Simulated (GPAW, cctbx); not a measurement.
# Bonding in ZnAu as X-rays see it

Question: by how much does bonding change the X-ray structure factors of ZnAu, how firmly does DFT give the change, and what does a routine refinement make of it?

The structure was built from the caesium chloride structure type, with a starting volume within about 10 % of a database entry's, and then relaxed; it need not be the stable form. All numbers below are calculated.

## Step 1: Find the equilibrium geometry

The density hangs on the geometry, so cell and atoms are relaxed first, with the symmetry held. The cutoff is set higher than for the density because stress converges slowly with plane waves.

Settings: GPAW 26.7.0, PBE, 570 eV, 6×6×6 k-points, Fermi–Dirac width 0.1 eV, BFGS to 0.03 eV/Å.

```text
cell
1.0
     3.170611868    0.000000000    0.000000000
     0.000000000    3.170611868    0.000000000
     0.000000000    0.000000000    3.170611868
Zn Au
1 1
Direct
0.000000000 0.000000000 0.000000000
0.500000000 0.500000000 0.500000000
```

```console
$ OMP_NUM_THREADS=1 mpirun -n 4 gpaw python run.py > gpaw.log
```

```text
BFGS:    0       -4.765459        0.238723
BFGS:    1       -4.767598        0.175314
BFGS:    2       -4.770241        0.004805
cell  3.1910 3.1910 3.1910  90.00 90.00 90.00
volume 32.493 A^3, largest force 0.000 eV/A, largest stress 0.05 GPa
```

After 2 steps the volume has changed by +1.9 % and the energy by -0.005 eV; the largest stress left is 0.05 GPa. It took 11 s on 4 cores of Arm Neoverse V1 (shared host), peak memory 0.68 GiB.

Relaxed structure: Pm-3m (no. 221), a = 3.1910 Å, b = 3.1910 Å, c = 3.1910 Å, α = 90.00°, β = 90.00°, γ = 90.00°.

| atom | mult. | x | y | z |
| --- | --- | --- | --- | --- |
| Au1 | 1 | 1/2 | 1/2 | 1/2 |
| Zn1 | 1 | 0 | 0 | 0 |

## Step 2: The all-electron density

X-rays see the whole electron density, so the PAW density is rebuilt with its core regions. Subtracting spherical free atoms from the same code cancels the cores and leaves the deformation density Δρ, the part due to bonding.

Settings: PBE, 450 eV, 7×7×7 k-points, Fermi–Dirac width 0.1 eV; primitive cell of 2 atoms.

```console
$ OMP_NUM_THREADS=1 mpirun -n 4 gpaw python run.py > gpaw.log
```

```text
|iter:   1|       0s |   -5.224383 | +0.07 |       |
|iter:   2|       0s |   -5.129569 | -1.62 | -1.19 |
|iter:   3|       1s |   -4.786104 | -1.53 | -1.23 |
...
|iter:   7|       1s |   -4.776293c| -5.53 | -3.50 |
|iter:   8|       1s |   -4.776295c| -6.66 | -4.19c|
|iter:   9|       1s |   -4.776295c| -7.85c| -4.92c|
```

```text
grid (32, 32, 32)  electrons 109.000  moved by bonding 0.470 e
deformation density beyond 0.5 A of the nuclei: max 0.034, min -0.156 e/A^3
atom        x       y       z   Voronoi charge  moment
Au1    0.5000  0.5000  0.5000     -0.011       0.00
Zn2    0.0000  0.0000  0.0000      0.011       0.00
mean inner potential of superposed free atoms 24.210 V
total magnetic moment 0.000 muB
```

Deformation density in a plane through the shortest contact of the Au atom at the origin, in 0.01 e/Å³ (clipped at ±99); x from -1.6 to 4.4 Å, y from 2.4 down to -2.4 Å:

```text
  . -12   0   3  -3  -5   .   .  -6   0   3  -3 -13   .   . -11
 -7  -4   2   3   0  -5  -6  -6  -5   1   3   0  -8 -15  -6  -3
 -1   2   3   3   2   1  -1  -2   0   1   2   3   1  -1  -1   2
  3   3   3   2   2   3   3   2   2   1   1   1   2   3   3   3
  3   3   1  -3  -7  -5   1   3   2  -1  -5  -5  -4   0   3   3
  2   3  -4  -5   . -13  -5   2   2  -5  -4   .  -5  -4   2   2
  1   3  -8   .   .   .  -9   2   2  -5   .   .   .  -5   2   2
  1   3  -5 -14   .  -4  -4   2   2  -4  -5   .  -4  -4   2   2
  2   3   1  -5  -7  -3   1   3   3   0  -4  -5  -5  -1   2   3
  2   2   3   3   2   2   3   3   3   3   2   1   1   1   2   2
  0  -2  -1   1   2   3   3   2  -1  -1   1   3   2   1   0  -2
 -4  -6  -6  -5  -1   3   2  -3  -6 -15  -7   0   3   0  -5  -6
 -6   .   .  -5  -3   3   0 -12   .   . -14  -3   3   0  -6   .
```

Atoms in or within 0.15 Å of the plane: Au (0.0, 0.0), Zn (2.8, 0.0) Å. Dots mark points within about 0.45 Å of a nucleus; large values next to them are atomic features.

Hardly any net charge crosses the Voronoi midplanes, which need not mean no transfer: free-atom tails already reach into the neighbours' cells. Along the shortest contact from the Au atom at the map's origin, Au–Zn at 2.76 Å, Δρ is +0.03 e/Å³ at the midpoint: little piles up between the atoms, as is usual in a metallic crystal, which this run finds. At the midpoints of other shortest contacts it is +0.03 (Au–Au, 3.19 Å) and +0.01 (Zn–Zn, 3.19 Å) e/Å³. Point values carry grid noise of about 0.01 e/Å³. The run needed 9 iterations, 5.2 s.

## Step 3: From the density to structure factors

The Fourier components of Δρ, added to those of the free atoms, give the static X-ray structure factors; the Mott–Bethe relation turns them into the Fourier components V of the potential that fast electrons feel.

```text
static structure factors of the conventional cell: F in electrons, V (Mott-Bethe) in volts
   h  k  l      d  |F| table  |F| free   |F| DFT   change   |V| free  |V| DFT  change %
   0  1  0  3.1910    44.967    44.929    44.898   -0.031     5.848    5.892      0.8
   0  1  1  2.2564    88.995    88.852    88.585   -0.267    14.471   14.662      1.3
   1  1  1  1.8423    39.834    39.914    39.840   -0.074     4.350    4.386      0.8
   0  2  0  1.5955    78.708    78.506    78.470   -0.036    10.950   10.963      0.1
   0  2  1  1.4271    36.830    36.880    36.865   -0.015     3.482    3.486      0.1
   1  2  1  1.3027    71.547    71.423    71.497    0.074     8.996    8.978     -0.2
   0  2  2  1.1282    66.110    66.067    66.148    0.081     7.709    7.694     -0.2
   1  2  2  1.0637    33.125    33.172    33.174    0.002     2.526    2.526     -0.0
   0  3  0  1.0637    33.125    33.172    33.198    0.026     2.526    2.522     -0.2
   0  3  1  1.0091    61.802    61.800    61.866    0.066     6.780    6.770     -0.1
   1  3  1  0.9621    31.833    31.866    31.880    0.015     2.237    2.236     -0.1
   2  2  2  0.9212    58.279    58.283    58.303    0.020     6.071    6.068     -0.0
```

The largest X-ray change is -0.27 e on 011, 0.3 % of |F|. For electrons V goes as (Z − F)/g², so a change of F counts against Z − F, which is small at low angle and wherever the atoms' terms cancel: |V| of 011 moves by +1.3 % (14.47 to 14.66 V) against -0.3 % in |F|. The tabulated Hartree–Fock atoms differ from the free DFT atoms by up to 0.20 e, so the choice of reference atom matters too.

## Step 4: The functional ladder

The same geometry is run with other functionals, to see whether the bonding signal is larger than the spread between approximations. Free atoms are LDA for LDA and PBE otherwise; meta-GGAs and hybrids keep PBE cores. Any other changed setting is in the row's label.

```
                 run  ΔF 011 (e)  ΔF 022 (e)  ΔF 111 (e)  q(Au) (e)  moved (e)   time
                 PBE      -0.267      +0.081      -0.074     -0.011      0.470  5.2 s
                 LDA      -0.268      +0.078      -0.075     -0.013      0.464    5 s
                RPBE      -0.259      +0.081      -0.075     -0.018      0.463  5.3 s
              r2SCAN      -0.226      +0.098      -0.082     -0.036      0.461  8.3 s
          PBE 300 eV      -0.271      +0.090      -0.071     -0.011      0.482  4.7 s
          PBE 650 eV      -0.267      +0.080      -0.074     -0.011      0.467  5.9 s
           PBE 3×3×3      -0.279      +0.084      -0.074     +0.004      0.490  4.4 s
PBE 150 eV (unsound)      -0.295      +0.018      -0.058     -0.025      0.443  4.2 s
```

At the base's settings ΔF(011) spans -0.268 to -0.226 e, a spread of 16 % of the PBE value; over the three listed reflections the spread is at most 25 %, so sign and size hold across the functionals. The run marked unsound (cutoff far too low) misses ΔF(011) by 0.028 e. Times are from shared hosts.

## Step 5: What a spherical-atom refinement makes of it

Routine crystallography fits spherical atoms. To see the bias, intensities are simulated from tabulated atoms plus the DFT change ΔF, so that bonding alone can misfit (1502 reflections of the full sphere, merged to the counts below, to 0.45 Å, 0.5 % proportional noise plus counting noise, assumed isotropic U as listed, Δρ smeared by the mean U) and refined with cctbx over different ranges.

```
                    range  data      R1  GooF  U Au1 (true 0.0035)  U Zn1 (true 0.0051)  largest shift (Å)  Δρ max, min (e/Å³)
                 all data    60  0.0015  1.22               0.0035               0.0051             0.0000         0.24, -0.25
 low resolution, d > 0.84    14  0.0011  1.31               0.0035               0.0050             0.0000         0.09, -0.10
     high order, d < 0.75    41  0.0018  1.23               0.0035               0.0051             0.0000         0.21, -0.23
occupancies free, d > 0.7    21  0.0011  1.16               0.0035               0.0051             0.0000         0.10, -0.11
```

With all data GooF is 1.22, so at this noise the bonding hardly shows; the top residual peak, near noise level, lies 0.00 Å from Zn and 2.76 Å from Au, on the atom. No U is off by more than 3 s.u. at low resolution. Symmetry fixes every coordinate, so the shifts are zero by construction. With Au1 held at 1 and the scale free, the other occupancies refine to Zn1 1.002(0.002), within three s.u. of full.

## Step 6: Answer

Bonding moves 0.47 e in the primitive cell of ZnAu and changes the structure factors of the conventional cell in the table above by at most 0.27 e (011, 0.3 %). The shortest bond, Au–Zn, has Δρ = +0.03 e/Å³ at its midpoint, with no localised bond charge. At the base's settings ΔF(011) spans -0.268 to -0.226 e, a spread of 16 % of the PBE value; over the three listed reflections the spread is at most 25 %, so sign and size hold across the functionals. With all data GooF is 1.22, so at this noise the bonding hardly shows. Limits: static density, frozen cores, no spin–orbit coupling.

[Outputs are excerpts: Python notices, other lines and further rows are left out; steps that failed or that the build refused (PBEsol, TPSS) are not shown.]

[Logs are printed without paths, hosts, clocks, repeated set-up lines and the standing remarks that a program may print on its own settings, such as how far it seeks lower states.]
